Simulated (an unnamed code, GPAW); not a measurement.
## Work function of a 9-layer slab of W(100) at several levels

Wanted: work functions and dipole of a 9-layer slab of W(100), with the cost of each level.

Program: GPAW 26.7.0 and the unnamed code. Level of theory: unnamed-code plane waves; slab in vacuum with a dipole correction, relaxation, in the first sound run; inputs show where later runs differ. Results are calculated unless marked as measured.

## 1. The structure

The cell holds 9 atoms: 9 W. Its edges and angles: a = 3.160 Å, b = 3.160 Å, c = 28.640 Å, α = 90.0°, β = 90.0°, γ = 90.0°. Vacuum lies along c.

## 2. Relaxation

Forces are removed first; all later runs use this geometry. The lowest 4 atoms are held at bulk positions and keep their forces.

input.yaml reads:

```yaml
crystal:
  lattice:
    - [3.16, 0.0, 0.0]
    - [0.0, 3.16, 0.0]
    - [0.0, 0.0, 28.64]
  atoms:
    - { symbol: W, position: [0.0, 0.0, 0.2793296089] }
    - { symbol: W, position: [0.5, 0.5, 0.3344972067] }
    - { symbol: W, position: [0.0, 0.0, 0.3896648045] }
    - { symbol: W, position: [0.5, 0.5, 0.4448324022] }
    - { symbol: W, position: [0.0, 0.0, 0.5] }
    - { symbol: W, position: [0.5, 0.5, 0.5551675978] }
    - { symbol: W, position: [0.0, 0.0, 0.6103351955] }
    - { symbol: W, position: [0.5, 0.5, 0.6655027933] }
    - { symbol: W, position: [0.0, 0.0, 0.7206703911] }
kpoints:
  mp_grid: { grid: [10, 10, 1] }
hamiltonian:
  xc: pbe
scf:
  occupations: { method: fermi_dirac, width: 0.1 }
efield:
  axis: 3
  dipole_correction: true
  ramp_width: 0.05
relax:
  f_tol: 0.02
  max_steps: 60
  constraints: [{ sites: [0, 1, 2, 3] }]
output:
  write_potential: true
  write_density: true
  volumetric_format: npy
```

Launch:

```console
> dft run input.yaml --threads 4 --pin off --max-ram 8192MiB --backend cpu --events-out ev --progress --plain --runs-dir out
```

Numbers of over 12 decimals in the logs are rounded to 6 here.

The log of the run:

```text
Engine: dft, x86_64-unknown-linux-gnu
Pseudopotentials: kind: paw
Pseudopotential: W, paw, valence charge 14, recommended cutoff 420 eV (normal), W.paw
Functional definition: PBE
  parameter kappa = 0.804
  parameter beta = 0.066725
  exchange = pbe_x(kappa = kappa, mu = beta*pi^2/3)
  correlation = pbe_c(beta = beta)
Crystal: 9 atoms, lattice volume = 285.988 Å³
Basis set: ecut = 420 eV, 5631 PW (Γ), exchange–correlation on 48×48×384 points (8 copies of the dense FFT grid, shifted against one another)
Bands: 76, of which v1, the nominal top of the filled ones, is band 63 counted from 1 (62 counted from 0)
Symmetry: 8 space group operations
k-points: 21 of 100
Non-local potential: W, projectors of the file, l = 0: 3, l = 1: 2, l = 2: 2, l = 3: 1
PAW form: soft (Blöchl's): semilocal exchange-correlation on the pseudo side does not see the compensation charge
PAW one-centre angular grid: W, 590 points (default); XC on 64 Gauss nodes
Initial density: superposition of atomic densities (neutral atoms: chi_scale 0, normalization atom), corrected by the library's trained network
Initial wavefunctions: pseudopotential atomic-orbital guess
Functional: x = pbe(κ = 0.804, μ = 0.219515), c = pbe(β = 0.066725)
SCF iter   1: F=—  HF=-93458.254317 eV  |F-HF|=—  |Δ(HF+E_count)|=         —  Δρ=5.99e-3  dr2=6.03e-1  ethr=1.77e-3  p=0.000 e·Å  D=2.15e-13 V/Å  ΔV_dip=-0.00 eV  dr2_dipole=3.65e-7  V_vac-E_F(+/−)=4.27/4.27 eV  ⟨swp⟩=7.6  Hψ=7108  notcnv=0
efield: sawtooth ramp at fractional position 0.9750 (placed from the atoms, in the widest stretch of the axis that holds none; the zero of the levels goes with the place), width 0.0500; the density the first Hamiltonian is built on has a dipole p = 0.000 e·Å; the dipole correction subtracts the counter field D = 2.15e-13 V/Å, which shifts the + side's vacuum level by -0.00 eV against the − side's; the planar-averaged density in the ramp window peaks in size at 3.7e-5 e/Å³
preconditioner: auto → LDOS  [metal: Δε(μ)=0.016 eV  Ē_g=4.670 eV  σ=0.100 eV  W_gap=0.04  n_scr=64 (ndim 8)  ℏωp=16.1 eV  f_vac=0.436  D(μ)=7.50/eV (n_scr^D=54)  β→1.0]
SCF iter   2: F=—  HF=-93458.233155 eV  |F-HF|=—  |Δ(HF+E_count)|=   2.12e-2  Δρ=3.80e-3  dr2=1.34e-1  ethr=4.78e-4  p=0.000 e·Å  D=2.34e-5 V/Å  ΔV_dip=-0.00 eV  dr2_dipole=8.95e-7  V_vac-E_F(+/−)=4.22/4.22 eV  ⟨swp⟩=2.2  Hψ=2520  notcnv=0
SCF iter   3: F=—  HF=-93458.224895 eV  |F-HF|=—  |Δ(HF+E_count)|=   8.26e-3  Δρ=1.74e-3  dr2=1.97e-2  ethr=1.07e-4  p=0.000 e·Å  D=1.13e-5 V/Å  ΔV_dip=-0.00 eV  dr2_dipole=7.49e-8  V_vac-E_F(+/−)=4.23/4.23 eV  ⟨swp⟩=2.0  Hψ=2300  notcnv=0
SCF iter   4: F=—  HF=-93458.222880 eV  |F-HF|=—  |Δ(HF+E_count)|=   2.02e-3  Δρ=4.19e-4  dr2=4.99e-4  ethr=1.57e-5  p=0.000 e·Å  D=9.23e-6 V/Å  ΔV_dip=-0.00 eV  dr2_dipole=1.21e-8  V_vac-E_F(+/−)=4.22/4.23 eV  ⟨swp⟩=2.8  Hψ=2255  notcnv=0
SCF iter   5: F=—  HF=-93458.223609 eV  |F-HF|=—  |Δ(HF+E_count)|=   7.29e-4  Δρ=1.84e-4  dr2=1.56e-4  ethr=3.96e-7  p=0.000 e·Å  D=4.12e-6 V/Å  ΔV_dip=-0.00 eV  dr2_dipole=9.09e-10  V_vac-E_F(+/−)=4.22/4.22 eV  ⟨swp⟩=3.0  Hψ=2639  notcnv=0
SCF iter   6: F=—  HF=-93458.223650 eV  |F-HF|=—  |Δ(HF+E_count)|=   4.13e-5  Δρ=5.84e-5  dr2=1.49e-5  ethr=1.24e-7  p=0.000 e·Å  D=1.84e-6 V/Å  ΔV_dip=-0.00 eV  dr2_dipole=1.18e-9  V_vac-E_F(+/−)=4.22/4.22 eV  ⟨swp⟩=2.0  Hψ=2167  notcnv=0
SCF iter   7: F=-93458.223664 eV  HF=-93458.223663 eV  |F-HF|=7.14e-7  |Δ(HF+E_count)|=   1.27e-5  Δρ=1.65e-5  dr2=1.04e-6  ethr=7.94e-9  p=0.000 e·Å  D=6.84e-7 V/Å  ΔV_dip=-0.00 eV  dr2_dipole=1.42e-11  V_vac-E_F(+/−)=4.22/4.22 eV  ⟨swp⟩=14.2  Hψ=15758  notcnv=0
SCF 1 converged in 7 iterations: F = -93458.223664 eV  dr2 = 1.04e-6
  Residual-converged pass: ⟨swp⟩=1.0  Hψ=1680  notcnv=0  max |occ|·‖R‖ = 7.0e-9 eV (tolerance 1.0e-8 eV)  dr2=1.04e-6  dr2_onsite=9.44e-9  max |Δocc| = 9.8e-11
  greatest PAW one-centre occupation: 1.000 electrons in one spin orbital (limit 2), on the W atom at site 0 (counted from 0), in its partial waves of l = 0
relax step   1: F+E_penalty+E_count = -93458.22366377 eV  Δ(F+E_penalty+E_count) = +0.000e0 eV  max|allowed force component| = 1.694e0 eV/Å  Δτ_max = 0.0000 Å  (7 SCF iters, dr2 threshold 1.00e-5 eV, accepted)
Initial density: handed on by an earlier stage of this run
Initial wavefunctions: those handed on with the density
SCF iter   1: F=—  HF=-93458.217852 eV  |F-HF|=—  |Δ(HF+E_count)|=         —  Δρ=1.42e-2  dr2=8.26e0  ethr=3.10e-3  p=0.000 e·Å  D=4.53e-7 V/Å  ΔV_dip=-0.00 eV  dr2_dipole=5.45e0  V_vac-E_F(+/−)=4.30/4.30 eV  ⟨swp⟩=6.5  Hψ=4465  notcnv=0
efield: sawtooth ramp at fractional position 0.9750 (handed on by an earlier solve), width 0.0500; the density the first Hamiltonian is built on has a dipole p = 0.000 e·Å; the dipole correction subtracts the counter field D = 4.53e-7 V/Å, which shifts the + side's vacuum level by -0.00 eV against the − side's; the planar-averaged density in the ramp window peaks in size at 3.1e-6 e/Å³
preconditioner: auto → LDOS  [metal: Δε(μ)=0.075 eV  Ē_g=4.771 eV  σ=0.100 eV  W_gap=0.18  n_scr=64 (ndim 8)  ℏωp=16.1 eV  f_vac=0.441  D(μ)=6.74/eV (n_scr^D=38)  β→1.0]
SCF iter   2: F=—  HF=-93458.070319 eV  |F-HF|=—  |Δ(HF+E_count)|=   1.48e-1  Δρ=4.21e-3  dr2=5.52e-1  ethr=3.10e-3  p=0.008 e·Å  D=4.88e-3 V/Å  ΔV_dip=-0.14 eV  dr2_dipole=2.61e-1  V_vac-E_F(+/−)=4.06/4.20 eV  ⟨swp⟩=2.1  Hψ=2130  notcnv=0
SCF iter   3: F=—  HF=-93458.053084 eV  |F-HF|=—  |Δ(HF+E_count)|=   1.72e-2  Δρ=1.61e-3  dr2=5.39e-2  ethr=4.38e-4  p=0.000 e·Å  D=3.11e-4 V/Å  ΔV_dip=-0.01 eV  dr2_dipole=8.63e-3  V_vac-E_F(+/−)=4.22/4.22 eV  ⟨swp⟩=2.6  Hψ=2366  notcnv=0
SCF iter   4: F=—  HF=-93458.048656 eV  |F-HF|=—  |Δ(HF+E_count)|=   4.43e-3  Δρ=3.76e-4  dr2=1.86e-3  ethr=4.28e-5  p=0.004 e·Å  D=2.31e-3 V/Å  ΔV_dip=-0.07 eV  dr2_dipole=5.65e-4  V_vac-E_F(+/−)=4.15/4.22 eV  ⟨swp⟩=2.7  Hψ=2436  notcnv=0
SCF iter   5: F=—  HF=-93458.048491 eV  |F-HF|=—  |Δ(HF+E_count)|=   1.65e-4  Δρ=1.14e-4  dr2=1.03e-4  ethr=1.48e-6  p=0.004 e·Å  D=2.36e-3 V/Å  ΔV_dip=-0.07 eV  dr2_dipole=1.95e-5  V_vac-E_F(+/−)=4.15/4.22 eV  ⟨swp⟩=2.6  Hψ=2591  notcnv=0
SCF iter   6: F=-93458.048477 eV  HF=-93458.048504 eV  |F-HF|=2.72e-5  |Δ(HF+E_count)|=   1.27e-5  Δρ=4.27e-5  dr2=2.16e-5  ethr=7.94e-8  p=0.004 e·Å  D=2.42e-3 V/Å  ΔV_dip=-0.07 eV  dr2_dipole=1.30e-5  V_vac-E_F(+/−)=4.15/4.22 eV  ⟨swp⟩=13.4  Hψ=16532  notcnv=0
SCF 2 converged in 6 iterations: F = -93458.048477 eV  dr2 = 2.16e-5
[...]
SCF iter   7: F=—  HF=-93458.352854 eV  |F-HF|=—  |Δ(HF+E_count)|=   3.83e-4  Δρ=2.88e-5  dr2=7.11e-6  ethr=2.72e-8  p=0.005 e·Å  D=3.13e-3 V/Å  ΔV_dip=-0.09 eV  dr2_dipole=4.40e-7  V_vac-E_F(+/−)=4.13/4.22 eV  ⟨swp⟩=2.2  Hψ=2179  notcnv=0  defer=1
SCF iter   8: F=—  HF=-93458.352853 eV  |F-HF|=—  |Δ(HF+E_count)|=   4.18e-7  Δρ=6.90e-6  dr2=2.55e-7  ethr=5.65e-9  p=0.005 e·Å  D=3.12e-3 V/Å  ΔV_dip=-0.09 eV  dr2_dipole=1.08e-10  V_vac-E_F(+/−)=4.13/4.22 eV  ⟨swp⟩=2.3  Hψ=2221  notcnv=0  defer=1
SCF iter   9: F=-93458.352853 eV  HF=-93458.352853 eV  |F-HF|=2.07e-9  |Δ(HF+E_count)|=   1.95e-7  Δρ=2.82e-6  dr2=5.46e-8  ethr=7.94e-11  p=0.005 e·Å  D=3.13e-3 V/Å  ΔV_dip=-0.09 eV  dr2_dipole=7.62e-12  V_vac-E_F(+/−)=4.13/4.22 eV  ⟨swp⟩=12.9  Hψ=13244  notcnv=0
SCF 3 converged in 9 iterations: F = -93458.352853 eV  dr2 = 5.46e-8
relax step   3: F+E_penalty+E_count = -93458.35285336 eV  Δ(F+E_penalty+E_count) = -1.292e-1 eV  max|allowed force component| = 2.488e-1 eV/Å  Δτ_max = 0.0988 Å  (9 SCF iters, accepted)
[...]
relax step   4: F+E_penalty+E_count = -93458.35502966 eV  Δ(F+E_penalty+E_count) = -2.176e-3 eV  max|allowed force component| = 4.872e-2 eV/Å  Δτ_max = 0.0466 Å  (6 SCF iters, dr2 threshold 3.87e-6 eV, accepted)
SCF iter   1: F=—  HF=-93458.356848 eV  |F-HF|=—  |Δ(HF+E_count)|=         —  Δρ=1.59e-3  dr2=7.93e-2  ethr=3.93e-4  p=0.005 e·Å  D=2.86e-3 V/Å  ΔV_dip=-0.08 eV  dr2_dipole=4.60e-2  V_vac-E_F(+/−)=4.14/4.22 eV  ⟨swp⟩=2.3  Hψ=2458  notcnv=0  defer=1
efield: sawtooth ramp at fractional position 0.9750 (handed on by an earlier solve), width 0.0500; the density the first Hamiltonian is built on has a dipole p = 0.005 e·Å; the dipole correction subtracts the counter field D = 2.86e-3 V/Å, which shifts the + side's vacuum level by -0.08 eV against the − side's; the planar-averaged density in the ramp window peaks in size at 2.6e-6 e/Å³
preconditioner: auto → LDOS  [metal: Δε(μ)=0.035 eV  Ē_g=4.703 eV  σ=0.100 eV  W_gap=0.09  n_scr=64 (ndim 8)  ℏωp=16.1 eV  f_vac=0.437  D(μ)=7.57/eV (n_scr^D=54)  β→1.0]
SCF iter   2: F=—  HF=-93458.355665 eV  |F-HF|=—  |Δ(HF+E_count)|=   1.18e-3  Δρ=4.92e-4  dr2=2.86e-3  ethr=6.29e-5  p=0.006 e·Å  D=3.69e-3 V/Å  ΔV_dip=-0.11 eV  dr2_dipole=2.28e-4  V_vac-E_F(+/−)=4.12/4.22 eV  ⟨swp⟩=1.3  Hψ=1854  notcnv=0  defer=1
SCF iter   3: F=—  HF=-93458.355592 eV  |F-HF|=—  |Δ(HF+E_count)|=   7.33e-5  Δρ=4.48e-4  dr2=2.01e-3  ethr=2.27e-6  p=0.005 e·Å  D=3.09e-3 V/Å  ΔV_dip=-0.09 eV  dr2_dipole=8.19e-5  V_vac-E_F(+/−)=4.13/4.22 eV  ⟨swp⟩=2.9  Hψ=2693  notcnv=0  defer=1
SCF iter   4: F=—  HF=-93458.355377 eV  |F-HF|=—  |Δ(HF+E_count)|=   2.15e-4  Δρ=5.40e-5  dr2=1.46e-5  ethr=1.60e-6  p=0.005 e·Å  D=3.22e-3 V/Å  ΔV_dip=-0.09 eV  dr2_dipole=4.91e-7  V_vac-E_F(+/−)=4.13/4.22 eV  ⟨swp⟩=2.0  Hψ=2103  notcnv=0  defer=1
SCF iter   5: F=—  HF=-93458.355761 eV  |F-HF|=—  |Δ(HF+E_count)|=   3.84e-4  Δρ=2.03e-5  dr2=2.81e-6  ethr=1.16e-8  p=0.005 e·Å  D=3.15e-3 V/Å  ΔV_dip=-0.09 eV  dr2_dipole=1.55e-9  V_vac-E_F(+/−)=4.13/4.22 eV  ⟨swp⟩=3.0  Hψ=3006  notcnv=0  defer=1
SCF iter   6: F=—  HF=-93458.355762 eV  |F-HF|=—  |Δ(HF+E_count)|=   6.09e-7  Δρ=8.11e-6  dr2=7.32e-7  ethr=2.23e-9  p=0.005 e·Å  D=3.07e-3 V/Å  ΔV_dip=-0.09 eV  dr2_dipole=9.93e-8  V_vac-E_F(+/−)=4.14/4.22 eV  ⟨swp⟩=2.1  Hψ=2073  notcnv=0  defer=1
SCF iter   7: F=—  HF=-93458.355762 eV  |F-HF|=—  |Δ(HF+E_count)|=   9.29e-8  Δρ=3.77e-6  dr2=1.02e-7  ethr=5.81e-10  p=0.005 e·Å  D=3.03e-3 V/Å  ΔV_dip=-0.09 eV  dr2_dipole=2.55e-11  V_vac-E_F(+/−)=4.14/4.22 eV  ⟨swp⟩=2.2  Hψ=2219  notcnv=0  defer=1
SCF iter   8: F=-93458.355762 eV  HF=-93458.355762 eV  |F-HF|=1.64e-8  |Δ(HF+E_count)|=   1.78e-8  Δρ=1.43e-6  dr2=1.32e-8  ethr=7.94e-11  p=0.005 e·Å  D=3.01e-3 V/Å  ΔV_dip=-0.09 eV  dr2_dipole=1.47e-9  V_vac-E_F(+/−)=4.14/4.22 eV  ⟨swp⟩=11.9  Hψ=12040  notcnv=0
SCF 5 converged in 8 iterations: F = -93458.355762 eV  dr2 = 1.32e-8
relax step   5: F+E_penalty+E_count = -93458.35576215 eV  Δ(F+E_penalty+E_count) = -7.325e-4 eV  max|allowed force component| = 7.267e-3 eV/Å  Δτ_max = 0.0191 Å  (8 SCF iters, accepted)
NSCF: frozen V_eff on 21 k-points
the band table was solved once a step of the walk had ended and its energy, with any forces and stress, was formed, with the checks that follow a solve (7526 applications of the Hamiltonian). They found nothing against the state; the energy, forces and stress were not computed again (output.eigenvalues in the input reference)
WARN: The output density's exchange-correlation potential varies sharply where the density is thin. Do not read a vacuum level from v_tot or v_xc, or from such a field of the output density. On a cell that repeats whose density bears no net charge and no dipole along the vacuum's axis use v_es (v_loc + v_h of the components); under efield.dipole_correction with no amplitude use v_es + v_field, which holds any externa [...]
SCF converged after 8 iterations
Free energy (F): -93458.355762 eV
Harris-Foulkes:  -93458.355762 eV  (|F-HF|=1.64e-8)
Internal energy: -93458.108193 eV  (E = F + TS)
E sigma→0 (E₀):  -93458.231978 eV
Entropy (-TS):   -0.247569 eV (-27.508 meV/atom)
Fermi energy:    9.210158 eV
Dipole field:    D = 0.002970 V/Å  (p = 0.004695 e·Å, saw-weighted, corrected)
Work function:   Φ+ = 4.1379 eV   Φ− = 4.2230 eV
Levels:          The Fermi level and band energies are counted from a zero that moves with the ramp; work functions are not
--- Per-component energies (eV) ---
  E_band       = -2392.252145
  E_kinetic    = 4040.867407
  E_local      = -179134.417212  (includes V_loc(G=0)·N_el)
  E_nonlocal   = 9.568796
  E_hartree    = 87978.655623
  E_xc         = -2395.983242
  E_vxc        = -2140.581223  (∫ρ·V_xc dr)
  E_paw        = -77062.843590  (= ΣΔE_a)
  E_vpaw       = -1125.034931  (= ΣTr[D̂ρ^β])
  E_aug_tail   = -0.000522  (compensation charges beyond the density's cutoff)
  E_efield     = 0.000007  (sawtooth field / dipole correction)
  E_vefield    = -0.006772  (∫n·V_field dr)
  E_ewald      = 73106.044540
  E_smearing   = -0.247569  (= −TS)
  E_closure    = 0.000000  (closes the sum)
  Σ components = -93458.355762   (vs F -93458.355762, Δ=0.00e0)
--- Forces (eV/Å), atoms counted from 1 ---
  atom   1  W      0.00000000     0.00000000     1.36003946
  atom   2  W      0.00000000     0.00000000    -1.70156100
  atom   3  W      0.00000000     0.00000000    -0.00014066
  atom   4  W      0.00000000     0.00000000     0.34685079
  atom   5  W      0.00000000     0.00000000    -0.00508729
  atom   6  W      0.00000000     0.00000000    -0.00544992
  atom   7  W      0.00000000     0.00000000     0.00043792
  atom   8  W     -0.00000000     0.00000000     0.00726728
  atom   9  W     -0.00000000     0.00000000    -0.00236961
  max |Σ_I F_I| component: 1.30e-5 eV/Å
--- Band table (eV; the first three rows and the last of 21) ---
  k-point 0: bands = [... 59 lower, 8.6695, 8.6695, 8.9425, 8.9774, 9.1083, 9.1633, 9.1633, 9.3369, ... 9 higher]
  k-point 1: bands = [... 59 lower, 8.6268, 8.7061, 8.9626, 9.0795, 9.1085, 9.2518, 9.5817, 9.6525, ... 9 higher]
  k-point 2: bands = [... 59 lower, 8.4008, 8.5112, 9.0001, 9.0628, 9.5679, 9.7109, 9.8428, 9.9540, ... 9 higher]
  k-point 20: bands = [... 59 lower, 9.3411, 9.3411, 11.1487, 11.1726, 11.3143, 11.3143, 11.4202, 11.4202, ... 9 higher]
--- Relaxed structure (5 steps of the walk, 4 accepted, 0 SCFs on fresh bases) ---
  F+E_penalty+E_count = -93458.35576215 eV   max|allowed force component| = 7.267e-3 eV/Å
  atoms:
    - { symbol: W, position: [0.0, 0.0, 0.279330] }
    - { symbol: W, position: [0.500000, 0.500000, 0.334497] }
    - { symbol: W, position: [0.0, 0.0, 0.389665] }
    - { symbol: W, position: [0.500000, 0.500000, 0.444832] }
    - { symbol: W, position: [0, 0.0, 0.500630] }
    - { symbol: W, position: [0.500000, 0.500000, 0.556629] }
    - { symbol: W, position: [0, 0.0, 0.611930] }
    - { symbol: W, position: [0.500000, 0.500000, 0.669215] }
    - { symbol: W, position: [0, 0.0, 0.718969] }
```

The job ended after 28 s (4 threads of AMD EPYC 9R14 (Zen 4), shared host; peak memory 0.97 GiB).

Step by step:

```csv
step,energy less that of the first step (eV),largest force component (eV/Å)
1,0.0000,1.6936
2,0.1752,2.8700
3,-0.1292,0.2488
4,-0.1314,0.0487
5,-0.1321,0.0073
```

Relaxation step 2 was tried and not accepted.

Forces are held to the 8 operations that the run works with; a distortion that breaks them can't arise in this run.

The atoms that moved most (Å):

```
atom     dx     dy      dz  length
  W8  0.000  0.000   0.106   0.106
  W9  0.000  0.000  -0.049   0.049
  W7  0.000  0.000   0.046   0.046
  W6  0.000  0.000   0.042   0.042
  W5  0.000  0.000   0.018   0.018
```

Numbers from this step:

```yaml
free_energy: -93458.3558 eV
smearing_term_ts: 0.2476 eV
symmetry_operations: 8
upper_work_function: 4.138 eV
lower_work_function: 4.223 eV
dipole_along_the_normal: 0.004695 e·Å
dipole_field: 0.002970 V/Å
vacuum_level_above: 13.35 eV
vacuum_level_below: 13.43 eV
```

The electrostatic potential energy of an electron (with the applied field's), less the Fermi level, planar mean oscillates, so the rows of the table below give means over windows of 1.64 Å about each position, cut where the curve ends. Its maxima inside the range that stand out by 2 % of the span (Å: eV): 8.8: -9.08, 10.4: -9.77, 11.9: -9.57, 13.6: -9.30, 15.2: -9.30, 16.7: -9.44, 18.3: -8.60, 19.8: -12.0. Its minima: 8.1: -14.8, 9.5: -15.3, 11.2: -15.4, 12.7: -15.3, 14.3: -15.4, 16.0: -15.3, 17.5: -15.2, 19.2: -15.5, 20.6: -15.1.

Electrostatic potential energy of an electron (with the applied field's), less the Fermi level, planar mean against z; means over each step:

z (Å), electrostatic potential energy of an electron (with the applied field's), less the Fermi level, planar mean (eV) and a bar from the least value:
```
     0.82        4.2 ##############################
     2.46        4.2 ##############################
     4.10        4.2 ##############################
     5.74        3.7 #############################
     7.38       -6.7 ###########
     9.02      -12.4 #
    10.66      -12.7 
    12.30      -12.6 
    13.94      -12.5 
    15.58      -12.4 #
    17.22      -12.4 
    18.86      -12.4 #
    20.50      -12.3 #
    22.14        1.8 ##########################
    23.78        4.1 ##############################
    25.42        4.1 ##############################
    27.06        4.1 ##############################
```

The valence density, planar mean oscillates, so the rows of the table below give means over windows of 1.57 Å about each position, cut where the curve ends. Its maxima inside the range that stand out by 2 % of the span (Å: e/Å³): 8.1: 1.09, 9.5: 1.10, 11.2: 1.11, 12.7: 1.11, 14.3: 1.11, 16.0: 1.11, 17.5: 1.10, 19.2: 1.12, 20.6: 1.11. Its minima: 8.8: 0.590, 10.4: 0.595, 11.9: 0.580, 13.6: 0.566, 15.1: 0.574, 16.7: 0.579, 18.3: 0.522, 19.8: 0.759.

The valence density, planar mean by z; means over each step:

```csv
z (Å),"valence density, planar mean (e/Å³)"
2.35,6.7e-6
3.92,2.3e-4
5.49,0.00731
7.06,0.342
8.63,0.880
10.20,0.884
11.77,0.886
13.34,0.875
14.91,0.870
16.48,0.883
18.05,0.851
19.62,0.976
21.19,0.567
22.76,0.0148
24.33,4.6e-4
25.90,1.4e-5
```

The relaxation lowered the energy of the cell by 0.132 eV.

[end of part 1 of 3]

[Logs are printed without paths, hosts, clocks, repeated set-up lines and the standing remarks that a program may print on its own settings, such as how far it seeks lower states.]

[Hosts, paths, dates, database ids (printed as entryN), source tags and the programs' standing remarks are cut or masked in the printed files.]
